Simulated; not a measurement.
# Ru/BeO/Ir: conductance for both polarities, part 3 of 6

Wanted: the change of resistance of Ru/BeO/Ir with the barrier's polarity. The lower electrode is Ru hcp(0001), the upper one Ir fcc(111); the barrier is BeO wurtzite(0001) (whole bilayers). In the first transport cell, after relaxation, the nearest pair of electrode and barrier is Ru–O at 2.14 Å, along the normal, at the lower face and Ir–Be at 2.51 Å, along the normal, at the upper one. All share a net of side 2.71 Å, which strains the lower electrode by -0.4 %, the upper one by -1.0 % and the barrier by +0.0 %, against typed lattice constants near PBE's. The first steps treat the bulk electrodes alone.

PBE DFT, plane waves, PAW files (the session's first sound run).

So far. Step 4 (Relaxing the interfaces, polarity O face on the lower …): The largest force component on a free atom ends at 0.021 eV/Å. The work functions of the outer faces are 4.96 and 5.51 eV.

### Step 5. Transmission over a wide range of energy, polarity O face on the lower electrode, gap between the electrodes 11.76 Å

This step: PBE DFT, plane waves, PAW files; ballistic transmission by layer matching between semi-infinite leads.

System of this step: Ru/BeO/Ir. The cell holds 27 atoms: 11 Ru, 4 O, 4 Be and 8 Ir. Cell: a = 2.710 Å, b = 2.710 Å, c = 62.915 Å, α = 90.0°, β = 90.0°, γ = 120.0°. Regions: left electrode, 11 atoms (11 Ru); barrier, 8 atoms (4 O and 4 Be); right electrode, 8 atoms (8 Ir). Vacuum lies along c.

The relaxed core is set between ideal electrode layers (this cell holds 8 atomic planes between the electrodes; where that differs from the relaxed slab, whole periods were copied in or cut out without a new relaxation), which the solver continues as semi-infinite leads. A wide energy window on a coarse mesh (18×18) shows where the Fermi level lies against the barrier's bands; the projected density of states shows how far the metals' states reach in.

input.yaml reads:

```yaml
crystal:
  lattice:
    - [2.71, 0.0, 0.0]
    - [-1.355, 2.3469288443, 0.0]
    - [0.0, 0.0, 62.9146453273]
  atoms:
    - { symbol: Ru, position: [0.33333333, 0.66666667, 0.1112618527] }
    - { symbol: Ru, position: [0.0, 0.0, 0.1454865974] }
    - { symbol: Ru, position: [0.33333333, 0.66666667, 0.1797113422] }
    - { symbol: Ru, position: [0.0, 0.0, 0.2139360869] }
    - { symbol: Ru, position: [0.33333333, 0.66666667, 0.2481608317] }
    - { symbol: Ru, position: [0.0, 0.0, 0.2823855764] }
    - { symbol: Ru, position: [0.33333333, 0.66666667, 0.3166103212] }
    - { symbol: Ru, position: [0.0, 0.0, 0.3508350659] }
    - { symbol: Ru, position: [0.33333333, 0.66666667, 0.3850598107] }
    - { symbol: Ru, position: [0.0, 0.0, 0.4192845554] }
    - { symbol: Ru, position: [0.33333333, 0.66666667, 0.4520517275] }
    - { symbol: O, position: [0.33333333, 0.66666667, 0.486059437] }
    - { symbol: Be, position: [0.66666667, 0.33333333, 0.4938066884] }
    - { symbol: O, position: [0.66666667, 0.33333333, 0.5206606652] }
    - { symbol: Be, position: [0.33333333, 0.66666667, 0.5289631212] }
    - { symbol: O, position: [0.33333333, 0.66666667, 0.5556666476] }
    - { symbol: Be, position: [0.66666667, 0.33333333, 0.5639679121] }
    - { symbol: O, position: [0.66666667, 0.33333333, 0.5907355215] }
    - { symbol: Be, position: [0.33333333, 0.66666667, 0.5990344077] }
    - { symbol: Ir, position: [0.33333333, 0.66666667, 0.6389116611] }
    - { symbol: Ir, position: [0.66666667, 0.33333333, 0.6743946411] }
    - { symbol: Ir, position: [0.0, 0.0, 0.7101185588] }
    - { symbol: Ir, position: [0.33333333, 0.66666667, 0.7458424765] }
    - { symbol: Ir, position: [0.66666667, 0.33333333, 0.7815663942] }
    - { symbol: Ir, position: [0.0, 0.0, 0.8172903119] }
    - { symbol: Ir, position: [0.33333333, 0.66666667, 0.8530142296] }
    - { symbol: Ir, position: [0.66666667, 0.33333333, 0.8887381473] }
kpoints:
  mp_grid: { grid: [12, 12, 1] }
scf:
  occupations: { method: fermi_dirac, width: 0.1 }
  max_iter: 150
hamiltonian:
  xc: pbe
output:
  transmission:
    kmesh: [18, 18]
    e_range: [-3, 3]
    de: 0.1
    leads: [[4, 6], [23, 24]]
  dos: { projected: true, e_range: [-6, 5], de: 0.05 }
  write_potential: true
  write_density: true
  volumetric_format: npy
  elf: true
```

Launch:

```console
$ dft run input.yaml --threads 4 --pin off --max-ram 12288MiB --backend cpu --events-out ev --progress --plain --runs-dir out
```

Numbers of over 12 decimals in the logs are rounded to 6 here.

Log:

```text
[...]
Crystal: 27 atoms, lattice volume = 400.148 Å³
Basis set: ecut = 420 eV, 7909 PW (Γ)
Bands: 207, of which v1, the nominal top of the filled ones, is band 172 counted from 1 (171 counted from 0)
Symmetry: 6 space group operations
[...]
k-points: 19 of 144 (time reversal used)
[...]
SCF iter   1: F=—  HF=-162798.175107 eV  |F-HF|=—  |Δ(HF+E_count)|=         —  Δρ=2.91e-2  dr2=4.58e2  ethr=1.77e-3  ⟨swp⟩=7.2  Hψ=16073  notcnv=0  defer=67
[...]
SCF iter  10: F=-162797.198014 eV  HF=-162797.198014 eV  |F-HF|=1.61e-8  |Δ(HF+E_count)|=   1.22e-8  Δρ=1.60e-6  dr2=2.70e-8  ethr=2.91e-11  ⟨swp⟩=11.1  Hψ=11755  notcnv=0
SCF 1 converged in 10 iterations: F = -162797.198014 eV  dr2 = 2.70e-8
[...]
transmission: 230 of 2294 steps passed
transmission: 459 of 2294 steps passed
[...]
transmission: 2294 of 2294 steps passed
WARN: The output density's exchange-correlation potential varies sharply where the density is thin. Do not read a vacuum level from v_tot or v_xc, or from such a field of the output density. On a cell that repeats whose density bears no net charge and no dipole along the vacuum's axis use v_es (v_loc + v_h of the components); under efield.dipole_correction with no amplitude use v_es + v_field, which holds any externa [...]
SCF converged after 10 iterations
Free energy (F): -162797.198014 eV
[...]
Internal energy: -162796.634356 eV  (E = F + TS)
E sigma→0 (E₀):  -162796.916185 eV
Entropy (-TS):   -0.563658 eV (-20.876 meV/atom)
Fermi energy:    16.197322 eV
[...]
--- Band table (eV; the first three rows and the last of 19) ---
  k-point 0: bands = [... 168 lower, 15.0236, 15.1504, 15.1504, 15.1950, 15.1950, 15.1985, 15.4228, 15.4228, ... 31 higher]
  k-point 1: bands = [... 168 lower, 14.8956, 14.9086, 14.9605, 15.0199, 15.1141, 15.1185, 15.2216, 15.2653, ... 31 higher]
  k-point 2: bands = [... 168 lower, 14.6743, 14.7924, 14.8215, 14.9163, 14.9510, 14.9939, 15.1113, 15.1779, ... 31 higher]
  k-point 18: bands = [... 168 lower, 16.4419, 16.4616, 16.5304, 16.7386, 16.7549, 16.7920, 16.7971, 16.9907, ... 31 higher]
--- Transmission ---
  basis      : 55 plane waves across, 62 finite elements along
  points     : 37, standing for a mesh of 18 x 18
  energies   : 61 from -3.000000 to 3.000000 eV about the Fermi level, 0.100000 eV apart; the leads are filled to 0.000000 eV, and channels, transmission and decay are at 0.000000 eV
  crystal 0  : Ru2, at the sites [4, 6], period 4.3065 Å, over 21.53 Å; its Hamiltonian steps by up to 16.5 meV
    offset         : up to 0.0000 Å between an atom of the period and one for which it stands
    channels       : 1.413580e0 a spin
    conductance    : none, the energies end too early or step too widely for 300 K: set another output.transmission.e_range or a lower de, or, where they end at an eighth of basis.ecutwfc, a higher one
    slowest decay  : 0.0894 /Å at (0.2778, 0.1667)
  crystal 1  : Ir1, at the sites [23, 24], period 2.2476 Å, over 15.73 Å; its Hamiltonian steps by up to 5.6 meV
[...]
channels       : 1.450617e0 a spin
[...]
slowest decay  : 0.0211 /Å at (0.3889, 0.2222)
  junction   : crystal 0 to crystal 1, 18.14 to 47.35 Å
    transmission   : 6.222388e-5 a spin
[...]
```

The job ended after 2.7 min (4 threads of Arm Neoverse V1, shared host; peak memory 2.9 GiB).

Reading the cycles: dr2 is the Hartree energy of the density residual (eV), the measure of convergence; HF is the Harris–Foulkes estimate of the energy, which meets the free energy F at convergence.

Numbers from this step:

| Item | Value |
| --- | --- |
| free energy | -162797.1980 eV |
| Fermi energy | 16.20 eV |
| level to which the leads are filled | 0 eV from the Fermi level |
| transmission at the Fermi level (a spin, zone mean) | 6.22e-5 |
| channels of the lower lead | 1.414 |
| channels of the upper lead | 1.451 |
| potential step in the lower lead | 16.5 meV |
| potential step in the upper lead | 5.6 meV |

One spin. Table of transmission, zone mean by energy, zero at the Fermi level:

```csv
energy (eV),"transmission, zone mean"
-3.00,0.00467
-2.90,0.00969
-2.80,0.00567
-2.70,0.00387
-2.50,0.00206
-2.40,0.00218
-2.20,0.00320
-2.00,0.00263
-1.90,0.00496
-1.70,0.00301
-1.50,0.00528
-1.40,7.9e-4
-1.20,3.8e-4
-1.10,0.00452
-0.90,1.7e-4
-0.70,1.1e-4
-0.60,1.1e-4
-0.40,1.4e-4
-0.20,1.3e-4
-0.10,7.4e-5
0.00,6.2e-5
0.10,2.9e-5
0.20,2.5e-5
0.40,3.5e-5
0.60,2.8e-5
0.70,3.5e-5
0.90,3.3e-5
1.10,3.9e-5
1.20,5.2e-5
1.40,8.8e-5
1.50,6.0e-5
1.70,1.1e-4
1.90,4.0e-5
2.00,4.3e-5
2.20,4.3e-5
2.40,4.5e-5
2.50,4.4e-5
2.70,4.4e-5
2.80,6.3e-5
3.00,6.2e-5
```

One spin. Table of open channels, zone mean by energy, zero at the Fermi level:

```csv
energy (eV),lower lead,upper lead
-3.00,1.60,1.70
-2.80,1.79,1.64
-2.70,1.70,1.62
-2.50,1.66,1.49
-2.40,1.53,1.48
-2.20,1.64,1.59
-2.00,1.46,1.68
-1.90,1.46,1.75
-1.70,1.76,1.77
-1.50,1.70,1.68
-1.40,1.72,1.79
-1.20,1.53,1.65
-1.10,1.51,1.52
-0.90,1.40,1.46
-0.70,1.58,1.46
-0.60,1.60,1.58
-0.40,1.45,1.54
-0.20,1.41,1.45
-0.10,1.38,1.38
0.00,1.41,1.45
0.10,1.43,1.62
0.20,1.30,1.75
0.40,1.40,1.69
0.60,1.45,1.95
0.70,1.54,1.93
0.90,1.75,1.69
1.10,1.83,1.19
1.20,1.99,1.03
1.40,2.08,0.806
1.50,1.69,0.843
1.70,1.5,0.731
1.90,0.556,0.778
2.00,0.574,0.778
2.20,0.574,0.741
2.40,0.648,0.722
2.50,0.630,0.741
2.70,0.685,0.796
2.80,0.759,0.796
3.00,0.759,0.833
```

Transmission over k1 and k2. At 0.0000 eV from the Fermi level.

Ten even steps from '_' (0.00 × 1e-3) to '@' (2.31 × 1e-3):
```
____::__________::__________________
__::________________::______________
____________________________________
____________________________________
____________________________________
____________________________________
____________________________________
__::____________________________::__
@@__________________________________
____::____________________________::
____________________________________
____________________________________
____________________________________
____________________________________
____________________________________
________________::________________::
____________________::__________::__
@@________________@@________________
```
Columns: k1 (b1) from -0.5 to 0.444; rows upwards: k2 (b2) from -0.5 to 0.444.

Open channels of the lower lead over k1 and k2. At 0.0000 eV from the Fermi level.

Ten even steps from '0' (0.00) to '9' (3.00):
```
999300039993333333
399300003993333333
333333333333333333
300366666630033333
300366666663003333
300366666666300333
330366666666630333
993366669966663399
999366669996666399
999336666996666339
333303666666666303
333300366666666300
333330036666666300
333333003666666300
333333333333333333
333333339930000399
933333339993000399
993333339993333339
```
Columns: k1 (b1) from -0.5 to 0.444; rows upwards: k2 (b2) from -0.5 to 0.444.

Open channels of the upper lead over k1 and k2. At 0.0000 eV from the Fermi level.

Values, 12 rows by 16 columns, each cell a mean:
```
1.67 1.52 1.33 1.56 1.00 1.00 1.52 1.37 1.67 1.52 1.00 0.85 0.85 1.00 0.74 0.96
1.07 1.67 1.78 1.85 1.30 1.00 1.00 1.89 1.67 1.67 1.44 0.85 0.85 0.56 0.59 0.96
1.00 1.00 1.22 1.81 2.00 2.00 2.00 2.00 2.00 1.78 1.00 1.00 1.00 1.00 0.74 0.96
1.00 1.00 1.00 1.44 2.00 2.00 2.00 2.00 2.00 1.93 1.44 1.00 1.00 1.00 0.74 0.96
1.37 1.59 1.33 1.63 2.00 2.00 2.00 2.00 2.00 2.00 2.00 1.70 1.33 1.78 1.22 1.30
1.96 1.59 1.56 2.00 2.00 2.00 2.00 2.00 2.00 2.00 2.00 2.00 2.00 2.00 1.22 1.89
1.67 1.52 1.33 1.85 1.67 1.89 2.00 2.00 2.00 2.00 2.00 2.00 2.00 1.78 1.67 1.37
1.00 1.00 1.11 1.19 1.00 1.22 1.85 2.00 2.00 2.00 2.00 2.00 2.00 1.33 1.00 1.30
1.00 0.85 0.56 1.00 1.00 1.00 1.00 1.89 2.00 2.00 2.00 2.00 2.00 1.56 1.07 1.00
1.00 1.00 0.78 0.63 1.00 1.00 1.52 1.96 2.00 1.85 1.33 1.33 1.70 2.00 1.74 1.67
1.30 0.85 0.56 1.00 0.63 0.78 1.00 1.30 1.37 1.59 1.22 1.00 1.00 1.67 1.22 1.30
1.96 1.52 1.00 1.00 1.00 1.00 1.00 1.89 1.96 1.59 1.22 1.00 1.00 1.22 1.07 1.89
```
Columns: k1 (b1) from -0.5 to 0.444; rows upwards: k2 (b2) from -0.5 to 0.444.

Projected DOS an atom over height of the atomic layer and energy from the Fermi level. Layers: Ru Ru Ru Ru Ru Ru Ru Ru Ru Ru Ru O Be O Be O Be O Be Ir Ir Ir Ir Ir Ir Ir Ir; projections on atoms miss part of the total, and the computed bands can run out at the top of the range; a column is the mean of 2 neighbouring layers, the last of those left over.

Values in states/eV, 22 rows by 14 columns, each cell a mean:
```
0.15 0.15 0.15 0.15 0.14 0.09 0.01 0.00 0.01 0.10 0.13 0.15 0.15 0.12
0.18 0.17 0.17 0.17 0.15 0.10 0.00 0.00 0.01 0.19 0.18 0.19 0.19 0.16
0.21 0.21 0.20 0.20 0.19 0.12 0.00 0.00 0.01 0.15 0.20 0.19 0.20 0.18
0.23 0.22 0.22 0.22 0.21 0.13 0.00 0.00 0.01 0.15 0.22 0.20 0.22 0.21
0.26 0.23 0.23 0.23 0.23 0.14 0.00 0.00 0.01 0.15 0.24 0.22 0.23 0.24
0.33 0.30 0.31 0.31 0.29 0.16 0.00 0.00 0.01 0.14 0.21 0.19 0.20 0.25
0.78 1.09 1.09 1.06 1.02 0.70 0.00 0.00 0.01 0.21 0.25 0.24 0.23 0.38
1.66 1.83 1.82 1.87 1.84 0.79 0.00 0.00 0.00 0.32 0.81 0.83 0.78 0.67
1.37 1.14 1.11 1.10 1.22 0.65 0.00 0.00 0.01 0.51 1.47 1.48 1.55 1.23
1.31 0.86 0.88 0.85 0.85 0.56 0.00 0.00 0.01 0.55 0.98 0.96 1.04 1.38
1.16 0.82 0.80 0.87 0.68 0.52 0.00 0.00 0.01 0.59 0.90 0.88 0.93 1.35
1.18 0.92 0.94 0.90 0.81 0.61 0.00 0.00 0.02 0.79 1.07 0.98 0.98 1.41
1.28 1.21 1.24 1.22 1.15 0.67 0.00 0.00 0.03 0.67 0.97 0.91 0.93 1.39
1.94 1.60 1.57 1.60 1.50 1.09 0.01 0.01 0.04 0.68 1.07 1.18 1.06 1.39
1.70 1.59 1.64 1.60 1.54 1.01 0.01 0.01 0.04 0.72 0.89 0.90 0.88 1.41
1.48 1.67 1.61 1.63 1.69 0.73 0.05 0.03 0.05 0.88 1.01 0.89 1.00 1.76
0.93 0.91 0.91 0.92 1.07 0.61 0.41 0.28 0.16 0.97 1.51 1.57 1.50 1.87
1.40 1.43 1.38 1.34 1.41 1.10 0.75 0.57 0.40 0.70 1.47 1.59 1.47 1.37
1.20 1.24 1.31 1.33 1.10 1.09 1.01 1.11 0.74 0.49 1.22 1.23 1.24 0.94
1.32 1.05 1.08 1.14 1.13 1.28 0.60 0.69 0.72 0.50 1.12 1.17 1.17 0.99
1.25 1.61 1.58 1.50 1.64 1.22 0.53 0.56 0.77 0.48 0.94 0.98 0.93 0.83
0.67 1.29 1.23 1.24 1.46 0.92 0.46 0.43 0.54 0.46 0.99 0.95 0.99 0.77
```
Columns: height of the atomic layer (Å) from 8.08 to 55.9 (not evenly spaced); rows upwards: energy from the Fermi level (eV) from -6 to 5.

ELF in the ca plane at fractional y = 0.667, with atoms of Ru and O and Be and Ir within 0.2 Å of it. It is the smooth field of the valence electrons, not physical close to the nuclei.

Ten even steps from '0' (0.01) to '9' (0.83), each cell a mean:
```
34532333333235532333331012311478851012311368
34532333333235532333331012211478851012211368
23333334433323333334431268851257741368851257
32233357763332233367751599982124412799983024
33333376574333342475662785883000004995794000
33333376574333342475662785783000004995794000
33233357763333333377751599982023312799983023
33333334533333333345531368851257741368861147
```
Columns run along c (16.0 Å, from fractional 0.34 to 0.60 of the cell), rows up along a (2.7 Å). Atoms in or near the plane, at fractional coordinates: Ru at (0.39, 0.33), Ru at (0.45, 0.33), O at (0.49, 0.33), Be at (0.53, 0.33), O at (0.56, 0.33).

Valence density in the ca plane at fractional y = 0.667, with atoms of Ru and O and Be and Ir within 0.2 Å of it. It is the smooth field of the valence electrons, not physical close to the nuclei.

Ten steps, logarithmic in the rise over the least value, from '0' (0.1 e/Å³) to '9' (8.6 e/Å³), each cell a mean:
```
21013442001221013442000133332356653346653233
21013442001221013442000133332356653346653233
42112332113442112332101346643345543345543346
64201221235764101221112478874333332233333468
86200100257985200100123689985322221122223489
86200100257985200100123689985322221122323489
75201221236774201221112479974333332223333468
43112332113443112332101356653345543345543346
```
Columns run along c (16.0 Å, from fractional 0.49 to 0.75 of the cell), rows up along a (2.7 Å). Atoms in or near the plane, at fractional coordinates: Be at (0.53, 0.33), O at (0.56, 0.33), Be at (0.60, 0.33), Ir at (0.64, 0.33), Ir at (0.75, 0.33).

Electrostatic potential energy in the ca plane at fractional y = 0.667, with atoms of Ru and O and Be and Ir within 0.2 Å of it. With pseudopotentials it is smooth inside the atoms' cores, unlike the true potential.

Ten even steps from '0' (-69 eV) to '9' (18 eV), each cell a mean:
```
86679999999986689999999999999999999999999999
86679999999986689999999999999999999999999999
98889987789998889987789999999999999999999999
99999952148999999841269986799998778986799999
99999820017999999610038854589997447864489997
99999820017999999610038853589997447863489997
99999851148999999731269976799998768976699998
98889986689998889976789999999999999999999999
```
Columns run along c (16.0 Å, from fractional 0.34 to 0.60 of the cell; values clipped at the 3rd and 97th percentile), rows up along a (2.7 Å). Atoms in or near the plane, at fractional coordinates: Ru at (0.39, 0.33), Ru at (0.45, 0.33), O at (0.49, 0.33), Be at (0.53, 0.33), O at (0.56, 0.33).

At the Fermi level the transmission is 6.2e-5, as a zone mean for one spin on this coarse mesh. At the Fermi level the layers of this cell's barrier hold from 1.6e-4 to 0.039 states an eV and atom. In the worse lead the potential repeats within 16 meV, which the program lets pass.

[end of part 3 of 6]

[Logs are printed without paths, hosts, clocks, repeated set-up lines and the standing remarks that a program may print on its own settings, such as how far it seeks lower states.]

[Hosts, paths, dates, database ids (printed as entryN), source tags and the programs' standing remarks are cut or masked in the printed files.]
